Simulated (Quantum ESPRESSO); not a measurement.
Computed results, one entry a study.

```
! title: The (110) face of zinc-blende GaP (18-atom slab): surface electronic structure
! method: DFT, PBEsol, plane waves, ultrasoft GBRV pseudopotentials, scalar-relativistic
! program: Quantum ESPRESSO 7.5
! settings of one run: cutoff 544.2 eV, 8×6×1 k-mesh, fd occupations, smearing width 0.02 eV, gbrv-pbesol-1.5, 129 bands, photon energies (21.2, 150, 1486.7, 9251.7) eV, gaussian fwhm 0.35 eV, lorentzian fwhm at zero 0.05 eV, sample temperature 20 K, light unpolarised, analyser angle 90 deg from the beam (unpolarised) or the polarisation (linear), emission gaussian fwhm 0.8 eV, emission angle 75 deg from the normal, DOS method Gaussian
! notes: At 1486.7 eV the valence spectrum has its highest listed peaks within 13 eV at 1.9 eV (mixed, P 3p leading), 2.6 eV (mixed, P 3p leading), 3.2 eV (mixed, P 3p leading), 6.3 eV (Ga 4s) and 9.9 eV (P 3s), and the deeper Ga 3d line at 14.5 eV is higher still (without the spin–orbit splitting that a measurement shows). The affinity uses the Kohn–Sham gap, which is too small, so the true affinity is lower and the true ionisation potential usually higher.
! ionisation potential: 5.31 eV
! electron affinity (Kohn–Sham): 4.32 eV
CELL_PARAMETERS angstrom
3.85444 0.00000 0.00000
0.00000 5.45100 0.00000
0.00000 0.00000 29.71776
ATOMIC_POSITIONS crystal
P 0.50000 0.25900 0.76674
Ga 0.00000 0.04837 0.74557
Ga 0.50000 0.47790 0.69755
P 0.00000 0.73067 0.69410
Ga 0.00000 0.99469 0.62969
P 0.50000 0.24592 0.62984
Ga 0.50000 0.50000 0.56485
P 0.00000 0.75000 0.56485
Ga 0.00000 0.00000 0.50000
P 0.50000 0.25000 0.50000
Ga 0.50000 0.50000 0.43515
P 0.00000 0.75000 0.43515
Ga 0.00000 0.99469 0.37031
P 0.50000 0.24592 0.37016
Ga 0.50000 0.47790 0.30245
P 0.00000 0.73067 0.30590
Ga 0.00000 0.04837 0.25443
P 0.50000 0.25900 0.23326
```

Measured cost of this study's runs, whether or not they are used above (PBEsol, GaP, 18 atoms, cutoff 544.2 eV), on shared hosts:

| program | run | k-mesh | hardware | wall time |
| --- | --- | --- | --- | --- |
| Quantum ESPRESSO's pw.x | SCF | 8×6×1 | 4 MPI ranks of AMD EPYC 9R14 (Zen 4) | 6.5 min |
| Quantum ESPRESSO's pp.x and average.x | post-processing | 8×6×1 | 1 thread of AMD EPYC 9R14 (Zen 4) | 4.8 s |
| Quantum ESPRESSO's projwfc.x | projections | 8×6×1 | 4 MPI ranks of AMD EPYC 9R14 (Zen 4) | 6 s |
| Quantum ESPRESSO's pw.x | bands at fixed density | – | 4 MPI ranks of AMD EPYC 9R14 (Zen 4) | 9.8 min |

Each time is that of one step. Some steps read the files of earlier runs, which need not all be listed here.

[Logs are printed without paths, hosts, clocks, repeated set-up lines and the standing remarks that a program may print on its own settings, such as how far it seeks lower states.]

[Hosts, paths, dates, database ids (printed as entryN), source tags and the programs' standing remarks are cut or masked in the printed files.]

[Maps of the electrostatic potential energy from the unnamed code leave out the sawtooth potential of an applied field or a dipole correction, so their vacuum need not be flat; work functions include it.]
